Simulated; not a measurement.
# Random rock-salt alloy of NbC and TiC (64 atoms) in motion, part 2 of 2

Wanted: a short trajectory of random rock-salt alloy of NbC and TiC (64 atoms) with its pair distributions.

Kohn-Sham DFT, PBE, PAW (set soft_2), plane waves.

The cell: 28 Ti, 32 C and 4 Nb. The host structure and its lattice constant were typed by rule, without a check against the phase diagram.

So far. Step 2 (Dynamics started at 600 K): Over the second half of 62 fs the temperature averages 419 K, rising from about 343 to 526 K (means over the first and last quarter of that half). From first frame to last C has the largest mean square displacement, 0.012 Å² at the end; the farthest move is 0.24 Å. The mean temperature of 419 K lies well off the 600 K of the input, so the thermostat hasn't yet brought the run to equilibrium. The run spans 0.06 ps, too short for its means to be equilibrium values.

### 4. Single point at the last frame

The last frame is solved again with fuller output, to read the electronic structure of a thermally displaced geometry.

Contents of input.yaml:

```yaml
crystal:
  lattice:
    - [8.6916, 0.0, 0.0]
    - [0.0, 8.6916, 0.0]
    - [0.0, 0.0, 8.6916]
  atoms:
    - { symbol: Ti, position: [0.00813, 0.00753, 0.99961] }
    - { symbol: C, position: [0.24732, 0.00478, 0.99408] }
    - { symbol: Ti, position: [0.99649, 0.25961, 0.25325] }
    - { symbol: C, position: [0.24605, 0.24949, 0.25792] }
    [... 54 atom lines left out ...]
    - { symbol: Ti, position: [0.50504, 0.75129, 0.75138] }
    - { symbol: C, position: [0.74964, 0.74921, 0.72943] }
    - { symbol: Ti, position: [0.75342, 0.49768, 0.75182] }
    - { symbol: C, position: [0.49675, 0.50766, 0.75597] }
    - { symbol: Ti, position: [0.74542, 0.73807, 0.49355] }
    - { symbol: C, position: [0.49614, 0.748, 0.4958] }
kpoints:
  mp_grid: { grid: [2, 2, 2] }
hamiltonian:
  xc: pbe
scf:
  occupations: { method: fermi_dirac, width: 0.025 }
output:
  forces: true
  stress: true
  populations: true
  dos:
    method: { smearing: { sigma: 0.08 } }
    de: 0.1
    projected: { site_lists: { C: [C], Nb: [Nb], Ti: [Ti] } }
  eigenvalues: true
  write_density: true
  write_potential: true
  volumetric_format: npy
  elf: true
```

Run with:

```
dft run input.yaml --threads 8 --pin off --max-ram 15872MiB --backend cpu --events-out ev --progress --plain --runs-dir out
```

Numbers of over 12 decimals in the logs are rounded to 6 here.

Output:

```text
[...]
Crystal: 64 atoms, lattice volume = 656.597 Å³
Basis set: ecut = 420 eV, 12893 PW (Γ), exchange–correlation on 120×120×120 points (8 copies of the dense FFT grid, shifted against one another)
Bands: 322, of which v1, the nominal top of the filled ones, is band 258 counted from 1 (257 counted from 0)
Symmetry: 1 space group operations
[...]
k-points: 8
[...]
SCF iter   1: F=—  HF=-96278.321624 eV  |F-HF|=—  |Δ(HF+E_count)|=         —  Δρ=3.91e-3  dr2=2.33e-1  ethr=1.77e-3  ⟨swp⟩=4.0  Hψ=9239  notcnv=0  defer=7
[...]
SCF iter   8: F=-96278.289263 eV  HF=-96278.289263 eV  |F-HF|=1.55e-8  |Δ(HF+E_count)|=   7.56e-8  Δρ=1.57e-6  dr2=2.68e-8  ethr=1.94e-11  ⟨swp⟩=13.8  Hψ=15843  notcnv=0
SCF 1 converged in 8 iterations: F = -96278.289263 eV  dr2 = 2.68e-8
[...]
SCF converged after 8 iterations
Free energy (F): -96278.289263 eV
[...]
Internal energy: -96278.274728 eV  (E = F + TS)
E sigma→0 (E₀):  -96278.281996 eV
Entropy (-TS):   -0.014535 eV (-0.227 meV/atom)
Fermi energy:    15.529242 eV
[...]
--- Forces (eV/Å), atoms counted from 1 ---
  atom   1  Ti    -0.01718886    -1.93386893     0.15311513
  atom   2  C      1.19149348    -0.68058428     0.70955198
  atom   3  Ti     0.67062967    -1.67905058     0.74704075
  atom   4  C      0.38991986    -0.13052178    -1.18654315
  atom   5  Ti     0.39779337    -0.93024690     0.62584083
  atom   6  C     -1.78566106     0.59045445    -1.17698631
  atom   7  Ti     0.24300895     1.22596162    -0.13785486
  atom   8  C     -0.87946953     1.54163783    -0.88492410
  atom   9  Ti     0.70277249    -0.21659508    -0.57374264
  atom  10  C     -0.08181624     1.23417746     0.30312841
  atom  11  Ti    -0.62098321    -0.53897051    -0.90783627
  atom  12  C     -0.89444766    -0.02406089     0.35434609
  atom  13  Ti    -1.46244114    -0.27136803     0.06815109
  atom  14  C      1.65088189    -1.27810355     0.03038054
[...]
atom  63  Ti    -0.30941918     1.34184321     0.29903391
  atom  64  C      0.24913256    -0.32640050     0.12172128
  max |Σ_I F_I| component: 4.66e-5 eV/Å
--- Stress (GPa, compression-positive) ---
        4.439073       0.385760       0.205584
        0.385760       3.731566      -0.425281
        0.205585      -0.425281       4.589406
  P = ⅓ Tr σ = 4.2533 GPa (42.533 kbar)
--- Band table (eV; the first three rows and the last of 8) ---
[...]
--- Löwdin populations: 64 sites ---
  site symbol       q [e]
     0     Ti     11.1731
     1      C      4.7885
     2     Ti     11.1629
[...]
63      C      4.7831
  spilling = 0.003041 (of n_electrons = 516.000000)
```

It took 44 s on 8 threads of Arm Neoverse V2, shared host; peak memory 7.6 GiB; 5.7 min of CPU time.

Read from the output:

* free energy: -96278.2893 eV
* free energy per atom: -1504.3483 eV/atom
* SCF cycles: 8
* pressure: 4.253 GPa
* r.m.s. force component: 0.9658 eV/Å
* longest force: 3.724 eV/Å
* Fermi energy: 15.53 eV
* levels partly filled by over 2 per cent: 4
* spilling of the projection: 0.003041

Length of the force by element:

```tsv
element	coordination	atoms	mean length of the force (eV/Å)	spread	least	most
C	all	32	1.54	0.639	0.428	3.69
Nb	all	4	1.75	0.540	0.951	2.47
Ti	all	28	1.52	0.668	0.460	3.72
```

Löwdin charges by element (they lack the spilled electrons, 0.025 e an atom on average):

```tsv
element	coordination	atoms	mean charge (e)	spread	least	most
C	all	32	-0.767	0.0211	-0.808	-0.726
Nb	all	4	0.663	0.0079	0.651	0.671
Ti	all	28	0.838	0.0078	0.814	0.850
```

Charge against the make-up of the first shell:

```tsv
Nb neighbours of C	atoms	mean charge (e)
0	12	-0.79
1	16	-0.76
2	4	-0.73
```

States in the cell by windows of 1 eV, zero at the Fermi level; the larger projections on atomic orbitals stand beside the total:

```tsv
from (eV)	to (eV)	total	Ti d	C p	C s	Nb d	Ti s
-14	-13	0.0	0.0	0.0	0.0	0.0	0.0
-13	-12	2.1	0.0	0.0	0.8	0.0	1.1
-12	-11	7.8	0.2	0.2	3.6	0.2	3.0
-11	-10	29.4	4.3	0.6	17.4	2.0	3.9
-10	-9	24.7	4.3	0.3	17.9	0.4	1.0
-9	-7	0.0	0.0	0.0	0.0	0.0	0.0
-7	-6	1.0	0.2	0.5	0.0	0.1	0.2
-6	-5	14.6	3.4	7.1	0.4	1.7	1.6
-5	-4	34.4	8.3	18.7	1.0	2.9	2.5
-4	-3	58.8	19.3	31.9	0.8	4.6	0.5
-3	-2	56.6	24.7	27.8	0.5	2.3	0.3
-2	-1	19.6	9.0	9.2	0.2	0.8	0.1
-1	0	11.0	4.2	6.0	0.0	0.5	0.0
0	1	26.2	16.2	6.8	0.2	2.4	0.1
1	2	27.8	22.1	3.0	0.3	2.0	0.1
```

The curve was stored every 0.10 eV, coarse against its broadening of 0.08 eV, so these counts are rough.

The stored curve holds about 260 of the 516 electrons; the rest, give or take the few that broadening carries across the Fermi level, lie in deeper levels below its range.

The levels nearest the highest filled one (over half full), pooled over k-points and spins:

```tsv
level less the highest filled one (eV)	occupation
-0.192	2.00
-0.126	1.99
-0.119	1.99
-0.117	1.98
-0.0483	1.77
0	1.05
0.009	0.875
0.042	0.345
0.255	0
0.27	0
0.310	0
0.321	0
```

ELF in the ac plane at fractional y = 0.237, with atoms of Ti and C and Nb within 0.2 Å of it. It is the smooth field of the valence electrons, not physical close to the nuclei.

Ten even steps from '0' (0.09) to '9' (0.78), each cell a mean:
```
589346473398588359796388
997214640279986226872269
332222321233432222321123
430278886214531268775203
663399798359984398798237
055396068387386495179355
573398488378596397488237
530389996238873289997203
322233443223431245543223
985136631378775102310489
696379982597797237751597
186495495593187264163593
596387794497697265373597
995148851389995126641489
443123322233432112321234
410478885113410478875103
651597697147651598797147
273593187272173693187264
562597697265562596597256
520389996125520489986114
332233432112322234432123
897203420378886115652268
589337662398798259896388
059355065495178378277386
```
Columns run along a (8.7 Å), rows up along c (8.7 Å). Atoms in or near the plane, at fractional coordinates: Ti at (0.00, 0.25), C at (0.25, 0.26), Ti at (0.26, 0.00), C at (0.01, 0.01), Ti at (0.01, 0.76), C at (0.26, 0.75), Nb at (0.24, 0.50), C at (0.00, 0.51), Ti at (0.49, 0.25), C at (0.74, 0.25), Nb at (0.76, 0.00), C at (0.50, 0.01), Nb at (0.51, 0.74), C at (0.75, 0.75) and more.

Electrostatic potential energy in the ac plane at fractional y = 0.237, with atoms of Ti and C and Nb within 0.2 Å of it. With pseudopotentials it is smooth inside the atoms' cores, unlike the true potential.

Ten even steps from '0' (-61 eV) to '9' (15 eV), each cell a mean:
```
358965557985369961015896
899986678998899985457999
999999899999999998889999
678999899987679999899987
557996469962137996479975
456983038840005872048965
557985258840015884269975
678998789973247998799987
899999899997789999999999
899976579998899998789998
479841147984479975568984
058720026971059865457971
379730037984379865457984
899864368998899976568998
999998889999999998899999
789998899987789999899987
568984379865568985489965
457971059854457961059865
558984379865558973269865
679998899976679998799986
899999999998899999899999
889997779999899986568999
358975557996479962015896
028865456983048850004883
```
Columns run along a (8.7 Å; values clipped at the 3rd and 97th percentile), rows up along c (8.7 Å). Atoms in or near the plane, at fractional coordinates: Ti at (0.00, 0.25), C at (0.25, 0.26), Ti at (0.26, 0.00), C at (0.01, 0.01), Ti at (0.01, 0.76), C at (0.26, 0.75), Nb at (0.24, 0.50), C at (0.00, 0.51), Ti at (0.49, 0.25), C at (0.74, 0.25), Nb at (0.76, 0.00), C at (0.50, 0.01), Nb at (0.51, 0.74), C at (0.75, 0.75) and more.

Mean Löwdin charges: C -0.77, Nb +0.66, Ti +0.84 e (they miss 0.30 % of the electrons, so they add up to more than the cell's charge). The charge on C changes by +0.030 e for each Nb neighbour that takes the place of another kind, on average. Within 0.4 eV of the Fermi level the largest share is Ti d (60 % of the projected weight).

The surroundings of Ti25, which bears the longest force, nearest first, numbered as they follow in the input and with coordinates relative to it.

```tsv
atom	x	y	z	distance (Å)	bonds	Löwdin charge (e)	Fx	Fy	Fz (eV/Å)
Ti25	0.00	0.00	0.00	0.00	6	0.83	2.34	-2.57	-1.35
C32	0.10	2.00	-0.13	2.00	6	-0.77	-0.06	0.90	1.05
C30	0.18	-0.18	2.04	2.06	6	-0.81	-0.69	1.42	1.25
C58	-2.06	-0.18	-0.11	2.07	6	-0.80	-0.27	0.55	0.35
C26	2.29	-0.12	-0.14	2.30	6	-0.77	-0.22	0.27	1.14
C22	0.23	-0.16	-2.33	2.35	6	-0.76	-1.58	0.74	0.90
C16	0.08	-2.42	-0.03	2.43	6	-0.75	-0.14	1.83	-0.44
Ti63	-2.09	1.97	-0.14	2.87	6	0.83	-0.31	1.34	0.30
Ti61	-2.02	-0.12	2.10	2.92	6	0.84	-0.64	0.14	-0.60
Ti27	0.11	2.06	2.16	2.99	6	0.85	0.44	-0.08	-0.97
Ti31	2.23	2.05	-0.02	3.02	6	0.84	1.50	-0.49	-0.92
Ti53	-2.09	-0.08	-2.21	3.04	6	0.81	1.43	-0.76	-1.19
Nb19	0.07	2.07	-2.31	3.10	6	0.67	1.64	-0.52	0.16
```

The column of bonds counts only the pairs C-Ti within 2.76 Å, C-Nb within 2.81 Å; other neighbours, such as metal atoms beside each other in a compound, aren't counted, and periodic images can show an atom twice.

### 5. A run with a doubtful setting

A doubtful change is made on purpose, to see how the program answers.

input.yaml, the sections that differ from step 4:

```yaml
scf:
  occupations: { method: fermi_dirac, width: 0.025 }
  mixing: { algorithm: anderson, beta: 1.5, ndim: 1, preconditioner: none }
  max_iter: 50
output:
  forces: true
# crystal, kpoints, hamiltonian: as in step 4
```

Output:

```text
Error: invalid value for `scf.mixing.beta`: must be finite and in (0, 1]; got 1.5
```

The job ended after 0.03 s (8 threads; peak memory 0.029 GiB).

The run ended with an error.

The program's message: “Error: invalid value for `scf.mixing.beta`: must be finite and in (0, 1]; got 1.5”

The fault in the input: mixing far too strong (scf.mixing). The fix is to take out scf.mixing.

### 6. Other settings

Changed here: hamiltonian.pseudopotentials.kind = "paw", hamiltonian.pseudopotentials.source = "jth" and kpoints.mp_grid.shift = [0.5, 0.5, 0.5].

This step: Kohn-Sham DFT, PBE, PAW (jth set), plane waves.

Contents of input.yaml:

```yaml
crystal:
  lattice:
    - [8.6916, 0.0, 0.0]
    - [0.0, 8.6916, 0.0]
    - [0.0, 0.0, 8.6916]
  atoms:
    [... the 64 atom lines of step 4 ...]
kpoints:
  mp_grid: { grid: [2, 2, 2], shift: [0.5, 0.5, 0.5] }
hamiltonian:
  xc: pbe
  pseudopotentials: { kind: paw, source: jth }
scf:
  occupations: { method: fermi_dirac, width: 0.025 }
output:
  forces: true
  stress: true
  populations: true
  dos:
    method: { smearing: { sigma: 0.1 } }
    de: 0.1
    projected: { site_lists: { C: [C], Nb: [Nb], Ti: [Ti] } }
  eigenvalues: true
```

Output:

```text
Warning: <dir> the checks of this Ti dataset prove no rule for summing its radial tables, as where they were carried onto another mesh than they were made on, and Gregory's rule is taken, under which a leading mesh point left out moves its sums only by what lay on the interval it spanned. [...]
Warning: <dir> the checks of this C dataset prove no rule for summing its radial tables, as where they were carried onto another mesh than they were made on, and Gregory's rule is taken, under which a leading mesh point left out moves its sums only by what lay on the interval it spanned. [...]
Warning: <dir> the checks of this Nb dataset prove no rule for summing its radial tables, as where they were carried onto another mesh than they were made on, and Gregory's rule is taken, under which a leading mesh point left out moves its sums only by what lay on the interval it spanned. [...]
Ti: projections on atomic orbitals take those of the free atom [Ne] 3s2 3p6 3d2 4s2, of charge +0.00 (hamiltonian.pseudopotentials.projection_atoms); the dataset's partial waves leave at most 1.9e-4 of an orbital's norm unspanned inside its sphere
[...]
Crystal: 64 atoms, lattice volume = 656.597 Å³
Basis set: ecut = 1230 eV, 64229 PW (Γ), exchange–correlation on 288×288×288 points (8 copies of the dense FFT grid, shifted against one another)
Bands: 322, of which v1, the nominal top of the filled ones, is band 258 counted from 1 (257 counted from 0)
Symmetry: 1 space group operations
[...]
k-points: 4 of 8 (time reversal used)
[...]
SCF iter   1: F=—  HF=-96359.929502 eV  |F-HF|=—  |Δ(HF+E_count)|=         —  Δρ=2.27e-1  dr2=4.64e2  ethr=3.10e-3  ⟨swp⟩=6.0  Hψ=6247  notcnv=0  defer=193
[...]
SCF iter  10: F=—  HF=-96250.553395 eV  |F-HF|=—  |Δ(HF+E_count)|=   6.65e-7  Δρ=6.25e-6  dr2=4.56e-7  ethr=8.63e-10  ⟨swp⟩=3.0  Hψ=2129  notcnv=0  defer=207
SCF iter  11: F=-96250.553395 eV  HF=-96250.553395 eV  |F-HF|=1.30e-8  |Δ(HF+E_count)|=   5.06e-8  Δρ=1.41e-6  dr2=2.00e-8  ethr=1.94e-11  ⟨swp⟩=13.8  Hψ=8059  notcnv=0
SCF 1 converged in 11 iterations: F = -96250.553395 eV  dr2 = 2.00e-8
[...]
SCF converged after 11 iterations
Free energy (F): -96250.553395 eV
[...]
Internal energy: -96250.468183 eV  (E = F + TS)
E sigma→0 (E₀):  -96250.510789 eV
Entropy (-TS):   -0.085212 eV (-1.331 meV/atom)
Fermi energy:    15.581285 eV
[...]
Σ components = -96250.553395   (vs F -96250.553395, Δ=0.00e0)
--- Forces (eV/Å), atoms counted from 1 ---
  atom   1  Ti    -0.03727941    -1.65226675     0.14885727
  atom   2  C      1.15329272    -0.60430792     0.63931179
  atom   3  Ti     0.60773609    -1.59391151     0.63148486
  atom   4  C      0.43269850    -0.17850412    -1.14906275
[...]
atom  64  C      0.24350500    -0.25172547     0.10830278
  max |Σ_I F_I| component: 3.81e-5 eV/Å
--- Stress (GPa, compression-positive) ---
        5.708999       0.577622       0.278932
        0.577622       4.489118      -0.546220
        0.278932      -0.546220       5.710972
  P = ⅓ Tr σ = 5.3030 GPa (53.030 kbar)
--- Band table (eV) ---
[...]
--- Löwdin populations: 64 sites ---
  site symbol       q [e]
     0     Ti     11.0881
     1      C      4.7756
     2     Ti     11.0709
[...]
63      C      4.7780
  spilling = 0.002068 (of n_electrons = 516.000000)
```

Wall time 3.2 min (8 threads); peak memory 9.7 GiB; 25 min of CPU time.

The program notes that it cut back its work space to fit the memory limit. Further notices: radial quadrature taken.

Geometry and reference: those of the single point at the last frame.

Forces differ from those of the single point at the last frame by 92 meV/Å r.m.s., 9.5 % of their size; the pressure by +1.0 GPa. It took 3.2 min and 11 cycles; the reference's time can't be set against it, since the two runs asked for unlike analyses.

### 7. What came out

| Quantity | Value |
| --- | --- |
| mean temperature, second half | 418.7 K |
| temperature swing, second half | 81.18 K |
| mean pressure, second half | 3.942 GPa |
| free energy per atom | -1504.3483 eV/atom |
| density | 5.301 g/cm³ |
| pressure | 4.253 GPa |
| r.m.s. force component | 0.9658 eV/Å |
| wall time of the 3 DFT runs | 6.3 min |

Over the second half of 62 fs the temperature averages 419 K, rising from about 343 to 526 K (means over the first and last quarter of that half). The mean temperature of 419 K lies well off the 600 K of the input, so the thermostat hasn't yet brought the run to equilibrium. The run spans 0.06 ps, too short for its means to be equilibrium values. By these cutoffs all C atoms have 6, all Nb atoms have 6 and all Ti atoms have 6 bonded neighbours. 4 levels are partly filled, by over 2 % (on the run's k-points): at this level the cell shows no clear gap.

Caveats: The dynamics ran on a 1×1×1 mesh and the single point on 2×2×2, so their forces and energies differ by that too. The pressure of 4.3 GPa is that of one thermal frame at a volume set beforehand, without the kinetic term.

[Logs are printed without paths, hosts, clocks, repeated set-up lines and the standing remarks that a program may print on its own settings, such as how far it seeks lower states.]

[Hosts, paths, dates, database ids (printed as entryN), source tags and the programs' standing remarks are cut or masked in the printed files.]
